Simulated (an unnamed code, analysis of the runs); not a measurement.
# Scatterers in a linear Tl chain, part 5 of 7

Wanted: T(E), conductance and thermopower of the chain with each of a few defects.

unnamed code; DFT PBE, plane waves, PAW; relaxation of a chain's period (the session's first sound run).

So far, conductance of the junction (G₀): step 5 (the open system, 14 atoms, spin none, defect HH set into the chain) 0.723; step 8 (transmission, 12 atoms, spin none, defect two Tl replaced by S, 2 periods apart) 0.363.

**9. Conductance and thermopower from T(E), 12 atoms**

This step: Landauer integrals over the computed T(E), interpolated linearly between its energies (analysis of the runs above).

This step gave:

```
conductance at 300 K, interpolated from T(E) : 0.3626 G₀
thermopower at 300 K                         : 5.306 μV/K
Lorenz number over L0                        : 0.9986
```

T(E) held rigid; rough near sharp steps of T(E). Conductance at 300 K against shift of the leads' level:

```
shift of the leads' level (eV)  conductance at 300 K (G₀)
                         -1.25                    0.00304
                         -1.10                      0.357
                         -0.95                      0.650
                         -0.85                      0.626
                         -0.70                      0.576
                         -0.55                      0.524
                         -0.40                      0.475
                         -0.30                      0.444
                         -0.15                      0.400
                          0.00                      0.363
                          0.15                      0.326
                          0.25                      0.304
                          0.40                      0.275
                          0.55                      0.251
                          0.70                      0.231
                          0.80                      0.220
                          0.95                      0.207
                          1.10                      0.197
                          1.25                      0.192
                          1.35                      0.192
                          1.50                      0.198
                          1.65                      0.222
```

T(E) held rigid; rough near sharp steps of T(E). Table of thermopower at 300 K by shift of the leads' level:

```
shift of the leads' level (eV)  thermopower at 300 K (μV/K)
                         -1.25                         -527
                         -1.15                         -216
                         -1.10                         -101
                         -1.00                        -8.42
                         -0.95                      -0.0378
                         -0.85                         3.59
                         -0.80                         4.01
                         -0.70                         4.41
                         -0.60                         4.63
                         -0.55                         4.71
                         -0.45                         4.86
                         -0.40                         4.93
                         -0.30                         5.03
                         -0.25                         5.06
                         -0.15                         4.81
                         -0.05                         4.95
                          0.00                         5.31
                          0.10                         5.21
                          0.15                         5.12
                          0.25                         4.95
                          0.30                         4.86
                          0.40                         4.66
                          0.45                         4.54
                          0.55                         4.28
                          0.65                         3.98
                          0.70                         3.81
                          0.80                         3.43
                          0.85                         3.22
                          0.95                         2.74
                          1.00                         2.48
                          1.10                         1.86
                          1.20                         1.10
                          1.25                        0.644
                          1.35                       -0.513
                          1.40                        -1.26
                          1.50                        -3.26
                          1.55                        -4.63
                          1.65                        -8.47
```

The two levels move by half the bias each and T(E) is held rigid. Current from the zero-bias T(E) against bias:

```
bias (V)  current from the zero-bias T(E) (μA)
   0.000                                     0
   0.100                                  2.81
   0.200                                  5.62
   0.300                                  8.43
   0.400                                  11.2
   0.500                                  14.1
   0.600                                  16.9
   0.700                                  19.8
   0.800                                  22.7
   0.900                                  25.6
   1.000                                  28.6
   1.100                                  31.5
   1.200                                  34.6
   1.300                                  37.6
   1.400                                  40.7
   1.500                                  43.9
   1.600                                  47.1
   1.700                                  50.3
   1.800                                  53.6
   1.900                                  56.9
   2.000                                  60.2
```

The thermopower is 5.31 μV/K. The Lorenz ratio is 1.00, where the Wiedemann-Franz law gives 1. Moving the level by up to 0.1 eV either way gives 4.5 to 5.3 μV/K.

**10. Relaxation of the scattering region, 13 atoms, spin collinear, defect O set into the chain**

This step: DFT PBE, plane waves, PAW; relaxation of a junction in a chain, ends held (unnamed code).

System of this step: linear Tl chain, O set into the chain. The cell holds 13 atoms: 12 Tl and 1 O. Its edges and angles: a = 7.500 Å, b = 7.500 Å, c = 37.635 Å, α = 90.0°, β = 90.0°, γ = 90.0°. Regions: held atoms, 7 atoms (7 Tl); free atoms, 6 atoms (5 Tl and 1 O). Vacuum lies along a and b. The structure's axis is c.

6 atoms at the defect are free to relax, while 7 stay where the perfect chain has them, so that the ends still repeat as a lead.

The input, input.yaml:

```yaml
crystal:
  lattice:
    - [7.5, 0.0, 0.0]
    - [0.0, 7.5, 0.0]
    - [0.0, 0.0, 37.63481719]
  atoms:
    - { symbol: Tl, position: [0.5, 0.5, 0.0] }
    - { symbol: Tl, position: [0.5, 0.5, 0.080428222] }
    - { symbol: Tl, position: [0.5, 0.5, 0.160856444] }
    - { symbol: Tl, position: [0.5, 0.5, 0.241284666] }
    - { symbol: Tl, position: [0.5, 0.5, 0.321712888] }
    - { symbol: Tl, position: [0.5, 0.5, 0.40214111] }
    - { symbol: Tl, position: [0.5, 0.5, 0.482569332] }
    - { symbol: Tl, position: [0.5, 0.5, 0.59785889] }
    - { symbol: Tl, position: [0.5, 0.5, 0.678287112] }
    - { symbol: Tl, position: [0.5, 0.5, 0.758715334] }
    - { symbol: Tl, position: [0.5, 0.5, 0.839143556] }
    - { symbol: Tl, position: [0.5, 0.5, 0.919571778] }
    - { symbol: O, position: [0.5, 0.5, 0.535831182], spin: 0.3 }
magnetization:
  spin_polarized: true
kpoints:
  mp_grid: { grid: [1, 1, 2] }
scf:
  occupations: { method: fermi_dirac, width: 0.05 }
hamiltonian:
  xc: pbe
relax:
  constraints: [{ sites: [0, 1, 2, 3, 9, 10, 11] }]
  f_tol: 0.03
  max_steps: 40
```

Started as:

```bash
$ dft run input.yaml --threads 4 --pin off --max-ram 8192MiB --backend cpu --events-out ev --progress --plain --runs-dir out
```

Numbers of over 12 decimals in the logs are rounded to 6 here.

Output:

```text
[...]
Crystal: 13 atoms, lattice volume = 2116.958 Å³
Basis set: ecut = 420 eV, 41469 PW (Γ), exchange–correlation on 108×108×512 points (8 copies of the dense FFT grid, shifted against one another)
Bands: 98, of which v1, the nominal top of the filled ones, is band 81 counted from 1 (80 counted from 0)
Symmetry: 8 space group operations
[...]
k-points: 2
[...]
Starting moments: Σ|m| = 0.3 μB on 1 of 13 sites
[...]
SCF iter   1: F=—  HF=-137888.755106 eV  |F-HF|=—  |Δ(HF+E_count)|=         —  Δρ=1.35e-2 (↑1.02e-2 ↓1.35e-2)  dr2=2.01e1  dr2_m=6.16e-2  M=0.006 μB ∫|m|=0.064 μB  β_m=0.30  ethr=3.10e-3  ⟨swp⟩=5.0  Hψ=1252  notcnv=0
[...]
SCF iter  36: F=-137883.931855 eV  HF=-137883.931856 eV  |F-HF|=1.03e-6  |Δ(HF+E_count)|=   4.78e-7  Δρ=2.33e-6 (↑2.33e-6 ↓1.63e-6)  dr2=1.35e-6  dr2_m=3.01e-8  M=1.960 μB ∫|m|=5.041 μB  ethr=3.34e-9  ⟨swp⟩=3.0  Hψ=1060  notcnv=0
at 8 of the mixer's solves, the last at iteration 25, it left a direction of its history that read negative out of its fit and stepped the other way along it
SCF 1 converged in 36 iterations: F = -137883.931855 eV  dr2 = 1.35e-6
[...]
relax step   1: F+E_penalty+E_count = -137883.93185509 eV  Δ(F+E_penalty+E_count) = +0.000e0 eV  max|allowed force component| = 1.967e0 eV/Å  Δτ_max = 0.0000 Å  (36 SCF iters, dr2 threshold 2.25e-5 eV, accepted)
[...]
Starting moments: Σ|m| = 0.3 μB on 1 of 13 sites; this step starts from the density that it was given
[...]
SCF iter   9: F=-137884.209762 eV  HF=-137884.209768 eV  |F-HF|=5.84e-6  |Δ(HF+E_count)|=   1.15e-6  Δρ=4.91e-6 (↑4.54e-6 ↓4.91e-6)  dr2=8.32e-6  dr2_m=2.40e-7  M=2.200 μB ∫|m|=5.157 μB  ethr=7.59e-9  ⟨swp⟩=1.2  Hψ=1106  notcnv=0
SCF 2 converged in 9 iterations: F = -137884.209762 eV  dr2 = 8.32e-6
[...]
relax step   2: F+E_penalty+E_count = -137884.20976191 eV  Δ(F+E_penalty+E_count) = -2.779e-1 eV  max|allowed force component| = 5.729e-1 eV/Å  Δτ_max = 0.1296 Å  (9 SCF iters, dr2 threshold 1.00e-4 eV, accepted)
[...]
SCF iter   1: F=—  HF=-137884.282790 eV  |F-HF|=—  |Δ(HF+E_count)|=         —  Δρ=7.89e-4 (↑7.89e-4 ↓6.46e-4)  dr2=2.05e-1  dr2_m=1.56e-3  M=2.091 μB ∫|m|=5.140 μB  β_m=0.30  ethr=1.28e-4  ⟨swp⟩=1.0  Hψ=1470  notcnv=0  defer=4
[...]
spin=Collinear: Resta preconditioning applied to the charge; magnetization (m = ρ↑ − ρ↓) channel mixes plain (no charge-response kernel on spin).
SCF iter   2: F=—  HF=-137884.590044 eV  |F-HF|=—  |Δ(HF+E_count)|=   3.07e-1  Δρ=2.47e-3 (↑2.47e-3 ↓1.32e-3)  dr2=2.19e1  dr2_m=1.43e-2  M=1.552 μB ∫|m|=3.745 μB  β_m=0.06  ethr=1.26e-4  ⟨swp⟩=4.0  Hψ=744  notcnv=0  defer=5  recentre
[...]
SCF iter  14: F=-137884.266740 eV  HF=-137884.266740 eV  |F-HF|=6.32e-7  |Δ(HF+E_count)|=   1.93e-7  Δρ=2.29e-6 (↑2.05e-6 ↓2.29e-6)  dr2=8.55e-7  dr2_m=9.03e-9  M=2.149 μB ∫|m|=5.237 μB  ethr=4.19e-9  ⟨swp⟩=1.0  Hψ=1127  notcnv=0
SCF 3 converged in 14 iterations: F = -137884.266740 eV  dr2 = 8.55e-7
relax step   3: F+E_penalty+E_count = -137884.26673983 eV  Δ(F+E_penalty+E_count) = -5.698e-2 eV  max|allowed force component| = 9.974e-2 eV/Å  Δτ_max = 0.2000 Å  (14 SCF iters, dr2 threshold 2.05e-5 eV, accepted)
SCF iter   1: F=—  HF=-137884.267985 eV  |F-HF|=—  |Δ(HF+E_count)|=         —  Δρ=1.12e-4 (↑1.09e-4 ↓1.12e-4)  dr2=2.69e-3  dr2_m=2.82e-5  M=2.146 μB ∫|m|=5.226 μB  β_m=0.30  ethr=1.25e-5  ⟨swp⟩=3.0  Hψ=872  notcnv=0  defer=8
[...]
SCF iter  21: F=-137884.267237 eV  HF=-137884.267237 eV  |F-HF|=4.25e-9  |Δ(HF+E_count)|=   4.71e-9  Δρ=1.37e-7 (↑1.37e-7 ↓1.35e-7)  dr2=5.52e-9  dr2_m=2.36e-10  M=2.152 μB ∫|m|=5.227 μB  ethr=1.54e-12  ⟨swp⟩=1.0  Hψ=1130  notcnv=0
SCF 4 converged in 21 iterations: F = -137884.267237 eV  dr2 = 5.52e-9
relax step   4: F+E_penalty+E_count = -137884.26723725 eV  Δ(F+E_penalty+E_count) = -4.974e-4 eV  max|allowed force component| = 8.495e-3 eV/Å  Δτ_max = 0.0150 Å  (21 SCF iters, accepted)
SCF converged after 21 iterations
Magnetization: 2.1516 μB (82.0758 up, 79.9242 down)
Absolute magnetization: 5.2851 μB (∫|ρ↑−ρ↓|, with the PAW one-centre terms)
[...]
Per-site moments (μB) at R_I (Å): [(-0.121106, 1.248597), (-0.121446, 1.248597), (-0.042093, 1.248597), (0.079788, 1.191441), (0.146234, 1.191441), (0.127813, 1.208989), (0.00607265, 0.866435), (0.00627398, 0.866121), (0.138235, 1.212990), (0.155155, 1.212990), (0.087473, 1.248597), (-0.043036, 1.248597), (0.027958, 0.866121)]
Free energy (F): -137884.267237 eV
[...]
Internal energy: -137884.142494 eV  (E = F + TS)
E sigma→0 (E₀):  -137884.204866 eV
Entropy (-TS):   -0.124743 eV (-9.596 meV/atom)
Fermi energy:    -0.684940 eV
[...]
--- Forces (eV/Å), atoms counted from 1 ---
  atom   1  Tl     0.00000000     0.00000000     0.02301336
  atom   2  Tl     0.00000000     0.00000000    -0.04148548
  atom   3  Tl    -0.00000000     0.00000000     0.04009393
  atom   4  Tl    -0.00000000     0.00000000    -0.25125260
  atom   5  Tl    -0.00000000     0.00000000    -0.00205129
  atom   6  Tl    -0.00000000     0.00000000    -0.00547348
  atom   7  Tl     0.00000000     0.00000000     0.00849461
  atom   8  Tl    -0.00000000     0.00000000     0.00112558
  atom   9  Tl     0.00000000     0.00000000     0.00574856
  atom  10  Tl     0.00000000     0.00000000     0.38059989
  atom  11  Tl     0.00000000     0.00000000    -0.17800134
  atom  12  Tl     0.00000000     0.00000000     0.01287332
  atom  13  O      0.00000000     0.00000000     0.00633420
  max |Σ_I F_I| component: 1.93e-5 eV/Å
--- Relaxed structure (4 steps of the walk, 4 accepted, 0 SCFs on fresh bases) ---
  F+E_penalty+E_count = -137884.26723725 eV   max|allowed force component| = 8.495e-3 eV/Å
  atoms:
    - { symbol: Tl, position: [0.5, 0.5, 0.0] }
    - { symbol: Tl, position: [0.5, 0.5, 0.080428222] }
    - { symbol: Tl, position: [0.5, 0.5, 0.160856444] }
    - { symbol: Tl, position: [0.5, 0.5, 0.241284666] }
    - { symbol: Tl, position: [0.5, 0.5, 0.318031] }
    - { symbol: Tl, position: [0.5, 0.5, 0.395908] }
    - { symbol: Tl, position: [0.5, 0.5, 0.482696] }
    - { symbol: Tl, position: [0.5, 0.5, 0.594299] }
    - { symbol: Tl, position: [0.5, 0.5, 0.680581] }
    - { symbol: Tl, position: [0.5, 0.5, 0.758715334] }
    - { symbol: Tl, position: [0.5, 0.5, 0.839143556] }
    - { symbol: Tl, position: [0.5, 0.5, 0.919572] }
    - { symbol: O, position: [0.5, 0.5, 0.538508] }
```

It took 2.6 min on 4 threads of Intel Xeon Platinum 8259CL at 2.50GHz (Skylake/Cascade Lake), shared host; peak memory 3.8 GiB.

Step by step:

```
step  energy less that of the first step (eV)  largest force component (eV/Å)
   1                                   0.0000                          1.9671
   2                                  -0.2779                          0.5729
   3                                  -0.3349                          0.0997
   4                                  -0.3354                          0.0085
```

Forces are held to the 8 operations that the run works with; a distortion that breaks them can't arise in this run.

The atoms that moved most (Å):

```
atom     dx     dy      dz  length
 Tl6  0.000  0.000  -0.235   0.235
 Tl5  0.000  0.000  -0.139   0.139
 Tl8  0.000  0.000  -0.134   0.134
 O13  0.000  0.000   0.101   0.101
 Tl9  0.000  0.000   0.086   0.086
```

This step gave:

```yaml
energy_at_zero_smearing: -137884.2049 eV
total_moment: 2.152 μB
absolute_moment: 5.285 μB
```

Site moment by atom:

```
atom  site moment (μB)
 Tl1            -0.121
 Tl2            -0.121
 Tl3            -0.042
 Tl4             0.080
 Tl5             0.146
 Tl6             0.128
 Tl7             0.006
 Tl8             0.006
 Tl9             0.138
Tl10             0.155
Tl11             0.087
Tl12            -0.043
 O13             0.028
```

The largest force component on a free atom ends at 0.008 eV/Å, under the limit of 0.03. O ends nearest to Tl at 2.10 Å and Tl at 2.10 Å.

[end of part 5 of 7]

[Logs are printed without paths, hosts, clocks, repeated set-up lines and the standing remarks that a program may print on its own settings, such as how far it seeks lower states.]

[Hosts, paths, dates, database ids (printed as entryN), source tags and the programs' standing remarks are cut or masked in the printed files.]
